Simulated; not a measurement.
VI3 monolayer in a perpendicular field. The cell holds 8 atoms: 6 I and 2 V. Cell: a = 6.878 Å, b = 6.878 Å, c = 21.179 Å, α = 90.0°, β = 90.0°, γ = 120.0°. Vacuum lies along c. The calculation used plane-wave DFT, PBE-D3(BJ), built-in PAW (set soft_1); PAW set soft_1 (and 1 further level or step), with cutoff 420 eV, 6×6×1 k-mesh, smearing width 0.02585 eV, collinear spin, 1 layers, stack VI3 monolayer, PAW set soft 1, starting moments -0.06 -0.06 -0.06 1.96 1.96 -0.06 -0.06 -0.06 μB in one of its runs. The gap without field is 0.0778 eV and the ionisation energy, upper face is 5.28 eV. The electron affinity, upper face is 5.20 eV. The equivalent conductor thickness, atoms held is 5.49 Å. It took 4 runs, 9 min in all on 4 threads of Arm Neoverse V2, shared host (the runs of this entry). The induced dipole equals that of a perfect conductor 5.49 Å thick, while the outer atoms lie 3.18 Å apart; an out-of-plane ε follows only once a thickness t is chosen, by 1 − 1/ε = 5.49 Å / t. The gap stays within 0.01 eV of 0.08 eV over the fields run, up to 0.1 V/Å in size. The run is spin-polarised, with a total moment of 4.00 μB a cell (absolute 5.07). The program's warnings: stability check not made and xc potential rough in thin density. Semilocal functionals give gaps that are too small, and excitons are not included. Spin-orbit coupling is left out, which matters for the bands of elements this heavy.

```xyz
8
Lattice="6.8779 0.0000 0.0000 -3.4389 5.9564 0.0000 0.0000 0.0000 21.1789" Properties=species:S:1:pos:R:3
I     4.4605    0.0000    9.0000
I    -2.2302    3.8629    9.0000
I     1.2087    2.0935    9.0000
V     0.0000    3.9709   10.5894
V     3.4389    1.9855   10.5894
I     2.4174    0.0000   12.1789
I    -1.2087    2.0935   12.1789
I     2.2302    3.8629   12.1789
```

[Logs are printed without paths, hosts, clocks, repeated set-up lines and the standing remarks that a program may print on its own settings, such as how far it seeks lower states.]

[Hosts, paths, dates, database ids (printed as entryN), source tags and the programs' standing remarks are cut or masked in the printed files.]

[Maps of the electrostatic potential energy from the program leave out the sawtooth potential of an applied field or a dipole correction, so their vacuum need not be flat; planar profiles and work functions include it.]
